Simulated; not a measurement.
**U and J of Ti in KTiS2 in the alpha-NaFeO2 structure from cRPA**

Aim: the screened on-site interactions of Ti in KTiS2 in the alpha-NaFeO2 structure, for one or more choices of the target bands.

Main program and level: unnamed code; PBE, without spin polarisation; plane waves, no spin–orbit coupling.

## (1) Starting point

It takes space group R-3m (No. 166, trigonal). The conventional cell has a = 3.691 Å, b = 3.691 Å, c = 21.437 Å, α = 90.00°, β = 90.00°, γ = 120.00°. Nearest to K lie 6 S at 3.07 Å. Nearest to Ti lie 6 S at 2.53 Å. Nearest to S lie 3 Ti at 2.53 Å and 3 K at 3.07 Å. alpha-NaFeO2 prototype, lattice guessed from radii. Farther neighbours and most contacts between anions are not listed.

This cell was built for the study (alpha-NaFeO2 prototype, lattice guessed from radii), not taken from an experiment; the compound need not form in this structure.

The cell was relaxed beforehand under PBE with U = 1.95 eV on Ti d, ortho-atomic projectors, D3(BJ) dispersion, from parallel moments.

## (2) The self-consistent run

Constrained RPA removes the screening that the model will treat itself, so the target bands must be set apart from the rest. This run gives the bands on the mesh of the screening.

input.yaml

```yaml
crystal:
  lattice:
    - [1.845700692, 1.065615791, 7.145709709]
    - [-1.845700692, 1.065615791, 7.145709709]
    - [0.0, -2.131231582, 7.145709709]
  atoms:
    - { symbol: K, position: [0.0, 0.0, 0.0] }
    - { symbol: Ti, position: [0.5, 0.5, 0.5] }
    - { symbol: S, position: [0.230093726, 0.230093726, 0.230093726] }
    - { symbol: S, position: [0.769906274, 0.769906274, 0.769906274] }
kpoints:
  mp_grid: { grid: [6, 6, 6] }
hamiltonian:
  xc: pbe
scf:
  occupations: { method: fermi_dirac, width: 0.1 }
  n_extra_bands: 16
output:
  eigenvalues: true
  hubbard:
    sites: [{ species: Ti, l: d }, { species: S, l: p }]
    band_weights: true
  write_density: true
  write_potential: true
  elf: true
  volumetric_format: npy
magnetization:
  spin_polarized: false
```

Launch:

```console
> dft run input.yaml --threads 4 --pin off --max-ram 8192MiB --backend cpu --events-out ev --progress --plain --runs-dir out
```

Numbers of over 12 decimals in the logs are rounded to 6 here.

What it wrote:

```text
basis.fft_grid_basis auto: the FFT boxes are laid along the combinations [[1, -1, 0], [0, 1, 0], [0, -1, 1]] of the cell's own vectors, 3.691, 7.457 and 3.691 Å long. The dense box has 25×50×25 points. Along the cell's own vectors, as sized, it would have 50×50×50, 4.00 times as many. Of the 12 symmetry operations that the crystal satisfies within crystal.symmetry.tolerance (time reversal apart; of a slab, those that [...]
scf.n_extra_bands = 16 over 17 filled bands (N_el = 33.0): the run solves 33 bands
Engine: dft, aarch64-unknown-linux-gnu
Pseudopotentials: kind: paw
Pseudopotential: K, paw, valence charge 9, recommended cutoff 420 eV (normal), K.paw
Pseudopotential: Ti, paw, valence charge 12, recommended cutoff 420 eV (normal), Ti.paw
Pseudopotential: S, paw, valence charge 6, recommended cutoff 420 eV (normal), S.paw
Functional definition: PBE
  parameter kappa = 0.804
  parameter beta = 0.066725
  exchange = pbe_x(kappa = kappa, mu = beta*pi^2/3)
  correlation = pbe_c(beta = beta)
Crystal: 4 atoms, lattice volume = 84.325 Å³
Basis set: ecut = 420 eV, 1667 PW (Γ), FFT grids on a1−a2, a2, −a2+a3
Bands: 33, of which v1, the nominal top of the filled ones, is band 17 counted from 1 (16 counted from 0)
Symmetry: 12 space group operations
Space group: R-3m (ITA 166), of the structure as read, at distance tolerance 4.4e-5 Å
k-points: 32 of 216
Non-local potential: K, projectors of the file, l = 0: 3, l = 1: 2, l = 2: 2
Non-local potential: Ti, projectors of the file, l = 0: 3, l = 1: 2, l = 2: 3, l = 3: 1
Non-local potential: S, projectors of the file, l = 0: 2, l = 1: 2, l = 2: 2
PAW form: soft (Blöchl's): semilocal exchange-correlation on the pseudo side does not see the compensation charge
PAW one-centre angular grid: K, 110 points (default); XC on 64 Gauss nodes
PAW one-centre angular grid: Ti, 590 points (default); XC on 64 Gauss nodes
PAW one-centre angular grid: S, 110 points (default); XC on 64 Gauss nodes
Initial density: superposition of atomic densities (neutral atoms: chi_scale 0, normalization atom), corrected by the library's trained network
Initial wavefunctions: pseudopotential atomic-orbital guess
Functional: x = pbe(κ = 0.804, μ = 0.219515), c = pbe(β = 0.066725)
SCF iter   1: F=—  HF=-5847.000509 eV  |F-HF|=—  |Δ(HF+E_count)|=         —  Δρ=1.34e-3  dr2=1.56e-3  ethr=1.77e-3  ⟨swp⟩=5.3  Hψ=5078  notcnv=0  defer=105
preconditioner: auto → LDOS  [metal: Δε(μ)=0.019 eV  Ē_g=13.678 eV  σ=0.100 eV  W_gap=0.05  n_scr=22 (ndim 8)  ℏωp=19.4 eV  f_vac=0.019  D(μ)=3.21/eV (n_scr^D=28)  β→1.0]
SCF iter   2: F=—  HF=-5847.000239 eV  |F-HF|=—  |Δ(HF+E_count)|=   2.70e-4  Δρ=4.92e-4  dr2=4.84e-4  ethr=4.73e-6  ⟨swp⟩=2.9  Hψ=1913  notcnv=0  defer=130
SCF iter   3: F=—  HF=-5847.000216 eV  |F-HF|=—  |Δ(HF+E_count)|=   2.33e-5  Δρ=3.41e-4  dr2=1.20e-4  ethr=1.47e-6  ⟨swp⟩=2.3  Hψ=1294  notcnv=0  defer=130
SCF iter   4: F=—  HF=-5847.000180 eV  |F-HF|=—  |Δ(HF+E_count)|=   3.59e-5  Δρ=9.03e-5  dr2=8.41e-6  ethr=3.64e-7  ⟨swp⟩=2.3  Hψ=1268  notcnv=0  defer=130
SCF iter   5: F=—  HF=-5847.000180 eV  |F-HF|=—  |Δ(HF+E_count)|=   3.81e-7  Δρ=2.91e-5  dr2=9.56e-7  ethr=2.55e-8  ⟨swp⟩=2.0  Hψ=1082  notcnv=0  defer=130
SCF iter   6: F=-5847.000180 eV  HF=-5847.000180 eV  |F-HF|=5.31e-8  |Δ(HF+E_count)|=   4.25e-8  Δρ=7.31e-6  dr2=8.23e-8  ethr=3.03e-10  ⟨swp⟩=6.3  Hψ=4290  notcnv=0
SCF 1 converged in 6 iterations: F = -5847.000180 eV  dr2 = 8.23e-8
[...]
SCF converged after 6 iterations
Free energy (F): -5847.000180 eV
Harris-Foulkes:  -5847.000180 eV  (|F-HF|=5.31e-8)
Internal energy: -5846.899228 eV  (E = F + TS)
E sigma→0 (E₀):  -5846.949704 eV
Entropy (-TS):   -0.100952 eV (-25.238 meV/atom)
Fermi energy:    8.480231 eV
--- Per-component energies (eV) ---
  E_band       = -287.835093
  E_kinetic    = 740.893382
  E_local      = -1949.271379  (includes V_loc(G=0)·N_el)
  E_nonlocal   = 76.817103
  E_hartree    = 758.040321
  E_xc         = -428.574305
  E_vxc        = -464.028794  (∫ρ·V_xc dr)
  E_paw        = -3029.347540  (= ΣΔE_a)
  E_vpaw       = -208.336263  (= ΣTr[D̂ρ^β])
  E_aug_tail   = 0.000121  (compensation charges beyond the density's cutoff)
  E_ewald      = -2015.456932
  E_smearing   = -0.100952  (= −TS)
  E_closure    = 0.000000  (closes the sum)
  Σ components = -5847.000180   (vs F -5847.000180, Δ=0.00e0)
--- Band table (eV; the first three rows and the last of 32) ---
  k-point 0: bands = [... 13 lower, 6.4062, 6.9231, 6.9231, 8.4262, 8.4262, 8.8404, 10.6533, 10.6533, ... 12 higher]
  k-point 1: bands = [... 13 lower, 5.5770, 6.3945, 6.4490, 8.4640, 8.8815, 9.1559, 10.2428, 10.5885, ... 12 higher]
  k-point 2: bands = [... 13 lower, 5.0124, 5.7843, 5.8879, 8.2777, 9.1601, 9.4372, 10.4204, 10.7464, ... 12 higher]
  k-point 31: bands = [... 13 lower, 5.4546, 6.8186, 6.8186, 8.4371, 8.4371, 9.0991, 10.8906, 10.8906, ... 12 higher]
--- Occupation matrices: 3 shells (Löwdin-built; ε = 2.00e-2, provisional) ---
  Ti1 d_3D: site group D3d (-3m)
  Ti1 d_3D -      Tr n = 1.3613  λ = 0.237 0.237 0.240 0.324 0.324  [3× z2 0.33 (T2g 0.89) Eg(0.67) | 2× xz 0.48 (Eg 0.84) Eg(1.00)]
  S2 p_3P: site group C3v (3m)
  S2 p_3P -      Tr n = 2.4422  λ = 0.805 0.805 0.833  [2× x 0.50 E(1.00) | z 1.00 A1(1.00)]
  S3 p_3P: site group C3v (3m)
  S3 p_3P -      Tr n = 2.4422  λ = 0.805 0.805 0.833  [2× x 0.50 E(1.00) | z 1.00 A1(1.00)]
  Tr n, λ and their labels are of the run-group-symmetrised matrices; stabiliser: 24 of 24 elements of G0×{1,Θ} (closed), max defect 2.1e-15 at τ = 4.2e-3
```

The job ended after 1.3 s (4 threads of Arm Neoverse V2, shared host; peak memory 0.41 GiB; 4.5 s of CPU time).

In the SCF lines HF is the Harris–Foulkes energy and dr2 the Hartree energy of the density residual, in eV; the loop may stop once dr2 is under the threshold and the program's other checks hold. Hψ counts applications of the Hamiltonian.

Groups of bands that stay apart from their neighbours at every point of the mesh, lie near the Fermi energy and have the count of the wanted orbitals are tried as targets; a window chosen by its count alone comes last.

Valence density in the ac plane of the conventional cell at fractional y = 0.000, with atoms of K and Ti and S within 0.2 Å of it. It is the smooth field of the valence electrons, not physical close to the nuclei.

Values in units of 1e0 e/Å³, 24 rows by 14 columns, each cell a mean:
```
2.7 2.3 1.3 0.5 0.2 0.1 0.0 0.0 0.0 0.1 0.3 0.7 1.7 2.5
0.1 0.1 0.1 0.1 0.1 0.2 0.2 0.2 0.2 0.1 0.1 0.1 0.1 0.1
0.0 0.0 0.1 0.1 0.2 0.3 0.4 0.5 0.4 0.3 0.2 0.1 0.1 0.0
0.1 0.1 0.1 0.1 0.2 0.2 0.3 0.3 0.3 0.2 0.1 0.1 0.1 0.1
0.7 0.7 0.6 0.4 0.3 0.2 0.2 0.2 0.2 0.2 0.3 0.5 0.6 0.7
0.5 0.9 1.1 0.7 0.4 0.2 0.1 0.1 0.1 0.2 0.5 0.9 1.1 0.7
0.7 0.6 0.4 0.3 0.1 0.1 0.1 0.1 0.1 0.1 0.2 0.3 0.5 0.6
0.1 0.1 0.1 0.1 0.1 0.1 0.2 0.2 0.2 0.1 0.1 0.1 0.1 0.1
0.0 0.0 0.0 0.0 0.1 0.1 0.2 0.2 0.2 0.1 0.1 0.0 0.0 0.0
0.0 0.0 0.1 0.1 0.1 0.2 0.2 0.2 0.2 0.1 0.1 0.1 0.0 0.0
0.2 0.2 0.2 0.2 0.2 0.3 0.4 0.4 0.3 0.3 0.2 0.2 0.2 0.2
6.6 5.2 2.3 0.6 0.2 0.2 0.2 0.2 0.2 0.2 0.3 1.0 3.5 5.9
4.9 3.7 1.6 0.5 0.2 0.2 0.2 0.2 0.2 0.2 0.3 0.7 2.4 4.3
0.1 0.1 0.1 0.2 0.2 0.3 0.3 0.4 0.3 0.3 0.2 0.1 0.1 0.1
0.0 0.0 0.0 0.1 0.1 0.1 0.1 0.2 0.1 0.1 0.1 0.1 0.0 0.0
0.0 0.0 0.0 0.0 0.1 0.1 0.2 0.2 0.2 0.1 0.1 0.0 0.0 0.0
0.1 0.1 0.1 0.1 0.1 0.1 0.1 0.2 0.1 0.1 0.1 0.1 0.1 0.1
0.8 0.8 0.6 0.4 0.2 0.1 0.1 0.1 0.1 0.1 0.2 0.4 0.7 0.8
0.5 0.9 1.1 0.7 0.4 0.2 0.1 0.1 0.1 0.2 0.5 0.9 1.1 0.7
0.6 0.5 0.4 0.3 0.2 0.2 0.2 0.2 0.2 0.2 0.2 0.3 0.5 0.6
0.1 0.1 0.1 0.1 0.2 0.3 0.3 0.3 0.3 0.2 0.2 0.1 0.1 0.1
0.0 0.0 0.1 0.1 0.2 0.3 0.4 0.4 0.4 0.3 0.2 0.1 0.1 0.0
0.3 0.2 0.1 0.1 0.1 0.1 0.1 0.1 0.1 0.1 0.1 0.1 0.2 0.2
3.3 2.9 1.8 0.7 0.2 0.1 0.0 0.0 0.0 0.1 0.3 1.0 2.3 3.1
```
Columns run along a (3.7 Å), rows up along c (21.4 Å), edges of the conventional cell, whose origin can differ from the input's. Atoms in or near the plane, at fractional coordinates: K at (0.00, 0.00), Ti at (0.00, 0.50), S at (0.00, 0.23), S at (0.00, 0.77).

ELF in the ac plane of the conventional cell at fractional y = 0.000, with atoms of K and Ti and S within 0.2 Å of it. It is the smooth field of the valence electrons, not physical close to the nuclei.

Ten even steps from '_' (0.01) to '@' (0.84), each cell a mean:
```
@@@@%%**--____..__..==##@@@@
........--++####**==::......
____..--**%%@@@@%%##++::..__
::::....::::::::::::::..::::
##%%%%##==::..__..--++##%%%%
::++@@@@%%++::..--##@@@@##==
@@@@%%##==::______::++##@@@@
--::..__..--====--::____..--
________..::::::::..________
____..::--==++++++==--::..__
....::==**%%%%%%%%##++--....
==++++::..--======::::--++==
==++==::::==++++++--::--++==
__..::==**%%%%%%%%##++--....
____....::----------::..____
________..::--==--::________
++==::....::------......--==
@@@@@@%%++::____..==**%%@@@@
::++@@@@%%++::..--**@@@@##==
######++--..______::==**####
......::::--====----::......
____..--**%%@@@@@@##++::..__
--::....::==++**++--....::--
%%@@@@##==________..++%%@@@@
```
Columns run along a (3.7 Å), rows up along c (21.4 Å), edges of the conventional cell, whose origin can differ from the input's. Atoms in or near the plane, at fractional coordinates: K at (0.00, 0.00), Ti at (0.00, 0.50), S at (0.00, 0.23), S at (0.00, 0.77).

## (3) Target: d shell, bands v1 to c4 (loose bound)

The whole shell is the model, so no transition inside it screens. The screening is solved for all empty bands at once, to a loose bound.

Changes to input.yaml since step 2:

```diff
@@ -19,9 +19,7 @@
   eigenvalues: true
-  hubbard:
-    sites: [{ species: Ti, l: d }, { species: S, l: p }]
-    band_weights: true
-  write_density: true
-  write_potential: true
-  elf: true
-  volumetric_format: npy
+  crpa:
+    kmesh: [6, 6, 6]
+    target_bands: [v1, c4]
+    projections: [{ species: Ti, l: d }]
+    accuracy: low
 magnetization:
```

What it wrote:

```text
[...]
Crystal: 4 atoms, lattice volume = 84.325 Å³
Basis set: ecut = 420 eV, 1667 PW (Γ)
Bands: 33, of which v1, the nominal top of the filled ones, is band 17 counted from 1 (16 counted from 0)
Symmetry: 12 space group operations
[...]
k-points: 32 of 216
[...]
SCF iter   1: F=—  HF=-5847.000487 eV  |F-HF|=—  |Δ(HF+E_count)|=         —  Δρ=1.34e-3  dr2=1.55e-3  ethr=1.77e-3  ⟨swp⟩=5.3  Hψ=5069  notcnv=0  defer=109
[...]
SCF iter   6: F=-5847.000177 eV  HF=-5847.000177 eV  |F-HF|=5.51e-8  |Δ(HF+E_count)|=   3.29e-8  Δρ=7.52e-6  dr2=8.32e-8  ethr=3.03e-10  ⟨swp⟩=6.4  Hψ=4302  notcnv=0
SCF 1 converged in 6 iterations: F = -5847.000177 eV  dr2 = 8.32e-8
[...]
NSCF: frozen V_eff on 32 k-points
[...]
cRPA screening: q 1/216
cRPA screening: q 2/216
cRPA screening: q 8/216 (q-point 3)
cRPA screening: q 14/216 (q-point 4)
cRPA screening: q 17/216 (q-point 8)
cRPA screening: q 23/216 (q-point 9)
cRPA screening: q 35/216 (q-point 10)
cRPA screening: q 47/216 (q-point 11)
cRPA screening: q 59/216 (q-point 12)
cRPA screening: q 65/216 (q-point 15)
[...]
cRPA screening: q 198/216 (q-point 89)
cRPA screening: q 204/216 (q-point 94)
cRPA screening: q 210/216 (q-point 95)
cRPA screening: q 216/216 (q-point 130)
SCF converged after 6 iterations
Free energy (F): -5847.000177 eV
[...]
Internal energy: -5846.899225 eV  (E = F + TS)
E sigma→0 (E₀):  -5846.949701 eV
Entropy (-TS):   -0.100952 eV (-25.238 meV/atom)
Fermi energy:    8.480246 eV
[...]
--- Band table (eV; the first three rows and the last of 32) ---
  k-point 0: bands = [... 13 lower, 6.4062, 6.9231, 6.9231, 8.4262, 8.4262, 8.8404, 10.6533, 10.6533, ... 12 higher]
  k-point 1: bands = [... 13 lower, 5.5770, 6.3945, 6.4490, 8.4640, 8.8815, 9.1559, 10.2428, 10.5885, ... 12 higher]
  k-point 2: bands = [... 13 lower, 5.0125, 5.7843, 5.8879, 8.2777, 9.1601, 9.4372, 10.4205, 10.7464, ... 12 higher]
  k-point 31: bands = [... 13 lower, 5.4546, 6.8186, 6.8186, 8.4372, 8.4372, 9.0991, 10.8906, 10.8906, ... 12 higher]
--- cRPA (band scheme, projected local orbitals): target bands 17..21 (1-based), 5 Wannier function(s), 6×6×6 mesh, 42 bands' worth read of 47 solved, ecut_chi 136.0 eV, v(q+G=0) probe_charge, pair densities all_electron ---
  χ-basis size per q: N_G = 290..320
  window electrons = 1.0000, filled by tetrahedron_uncorrected; constrained ε̄⁻¹(q = 0, 0) head = 0.177143; min gauge Gram eig = 0.5495
  Kanamori averages over each shell's own Wannier functions (sites counted from 0, functions from 1):
    Site 1, 3D, 5 of 5 d orbitals (Wannier functions 1, 2, 3, 4, 5; wannier90's mr 1, 2, 3, 4, 5):
      screened: U = 2.6854 eV, U' = 2.0559 eV, J = 0.3192 eV
      screened d-shell averages: U_bar = F0 = 2.1818 eV, J_bar = 0.4451 eV
      screened, to within: U = 6.0e-2 eV, U' = 6.0e-2 eV, J = 4.9e-3 eV
      screened d-shell averages, to within: U_bar = 5.2e-2 eV, J_bar = 6.8e-3 eV
      bare: V = 13.2189 eV, V' = 12.3700 eV, J = 0.4360 eV
      bare d-shell averages: V_bar = F0 = 12.5398 eV, J_bar = 0.6058 eV
  Hermiticity witness max|P − P†| over intra, direct and exchange elements: 7.11e-15 eV (screened), 7.11e-15 eV (bare)
  Reality witness max|Im| over intra, direct and exchange elements: 8.96e-13 eV (screened), 2.41e-17 eV (bare)
```

Elapsed: 13 min, on 4 threads; peak memory 1 GiB; 50 min of CPU time.

On average 77 % of these bands' weight lies on the d shell and 15 % on ligand p.

crpa.toml:

```text
format = "dft-crpa/5"
scheme = "band"
gauge = "projected_orbitals"
pair_densities = "all_electron"
channels = "unpolarised"
target_bands = [17, 21] # 1-based inclusive; [v1, c4]
n_wann = 5
kmesh = [6, 6, 6]
coulomb_singularity = "probe_charge" # how the value at q + G = 0 is made
n_bands = 42 # of the sum over states
n_bands_solved = 47 # n_bands and the guard bands above it
multiplets_cut = [] # where n_bands ends inside a multiplet, whose members the sum reads at an even weight
ecut_chi_ev = 136.0 # of the sum over states
n_g_chi_min = 290 # of the sum over states
n_g_chi_max = 320 # of the sum over states
occupation_method = "tetrahedron_uncorrected" # the fill of the pass's bands
window_electrons = 1.0000000000000044
eps_inv_head = 0.17714344400866502 # over all bands where the run has bounds, under no bound itself
head_ev = 0.17166290597699213 # what the value at q + G = 0 adds to the screened u_ev, u_prime_ev and u_bar_ev
gauge_min_gram_eig = 0.5495391791982845
accuracy = "low"
bounded_pairs = "on_site"
relative_bound_asked = 0.05 # of a bounded pair's interaction with itself less a negative term about q + G = 0
relative_bound = 0.029350696512061156 # the widest that a transfer ended at; inf where a lower bound tells none
atom_cut_share = 0.01261788887596377 # the most of relative_bound that the cut of the atoms' weakest response takes off q + G = 0
n_iterations_per_q = [2, 1, 1, 1, 1, 1, 1, 1, 1, 1, 1, 1, 1, 1, 1, 1, 1, 1, 1, 1, 1, 1, 1, 1, 1, 1, 1, 1, 1, 1, 1, 1, 1, 1, 1, 1, 1, 1, 1, 1, 1, 1, 1, 1, 1, 1, 1, 1, 1, 1, 1, 1, 1, 1, 1, 1, 1, 1, 1, 1, 1, 1, 1, 1, 1, 1, 1, 1, 1, 1, 1, 1, 1, 1, 1, 1, 1, 1, 1, 1, 1, 1, 1, 1, 1, 1, 1, 1, 1, 1, 1, 1, 1, 1, 1, 1, 1, 1, 1, 1, 1, 1, 1, 1, 1, 1, 1, 1, 1, 1, 1, 1, 1, 1, 1, 1, 1, 1, 1, 1, 1, 1, 1, 1, 1, 1, 1, 1, 1, 1, 1, 1, 1, 1, 1, 1, 1, 1, 1, 1, 1, 1, 1, 1, 1, 1, 1, 1, 1, 1, 1, 1, 1, 1, 1, 1, 1, 1, 1, 1, 1, 1, 1, 1, 1, 1, 1, 1, 1, 1, 1, 1, 1, 1, 1, 1, 1, 1, 1, 1, 1, 1, 1, 1, 1, 1, 1, 1, 1, 1, 1, 1, 1, 1, 1, 1, 1, 1, 1, 1, 1, 1, 1, 1, 1, 1, 1, 1, 1, 1, 1, 1, 1, 1, 1, 1] # Sternheimer iterations of each transfer, or of the one that it is turned from
solved_q = [0, 1, 2, 3, 7, 8, 9, 10, 11, 14, 15, 16, 21, 43, 44, 45, 46, 47, 50, 51, 52, 53, 57, 58, 59, 64, 86, 87, 88, 93, 94, 129] # counted from 0 in that order: the transfers that were solved themselves
n_responses = 4604 # of points of the mesh and spins, over the transfers in solved_q
omitted_band_gap_ev = 14.462202572121637 # the levels above the bands read over the highest of their spin channel that holds electrons, at the least
largest_band_residual_ev = 2.2666521247729004e-6
dielectric_floor = 0.9247679248187906 # under the dielectric matrices' eigenvalues off q + G = 0

[[shells]]
site = 1 # counted from 0, as a deck's `site` is
l = "d"
label = "3D" # of the pseudo-atomic shell
wannier_functions = [1, 2, 3, 4, 5] # counted from 1, as the tensor files' indices are
mr = [1, 2, 3, 4, 5] # each function's real harmonic by wannier90's number, 1 to 2l+1, in the order of wannier_functions

[shells.screened]
u_ev = 2.6854099769235416
u_prime_ev = 2.055935683045793
j_ev = 0.3191808623644239
u_bar_ev = 2.1818305418213426
j_bar_ev = 0.44507572113997357

[shells.screened_half_width]
u_ev = 0.0591839527519288
u_prime_ev = 0.05911925786945151
j_ev = 0.004851433305846454
u_bar_ev = 0.05165176826585806
j_bar_ev = 0.006734479427364139

[shells.bare]
v_ev = 13.218857448281065
v_prime_ev = 12.370000359600564
j_ev = 0.43600087379214036
v_bar_ev = 12.539771777336664
j_bar_ev = 0.6057722915282407
```

| shell | U (eV) | U′ (eV) | J (eV) | bare U (eV) | bare J (eV) |
| --- | --- | --- | --- | --- | --- |
| Ti2 d | 2.69 | 2.06 | 0.32 | 13.22 | 0.44 |

(Continued in part 2 of 2.)

[Logs and program files are shortened in this print: banners, set-up blocks, solver, clock and traceback lines can be left out without a mark of their own.]

[Logs are printed without paths, hosts, clocks, repeated set-up lines and the standing remarks that a program may print on its own settings, such as how far it seeks lower states.]

[Hosts, paths, dates, database ids (printed as entryN), source tags and the programs' standing remarks are cut or masked in the printed files.]

[Where a cell is said to come from a database of computed structures, the database is the Materials Project.]
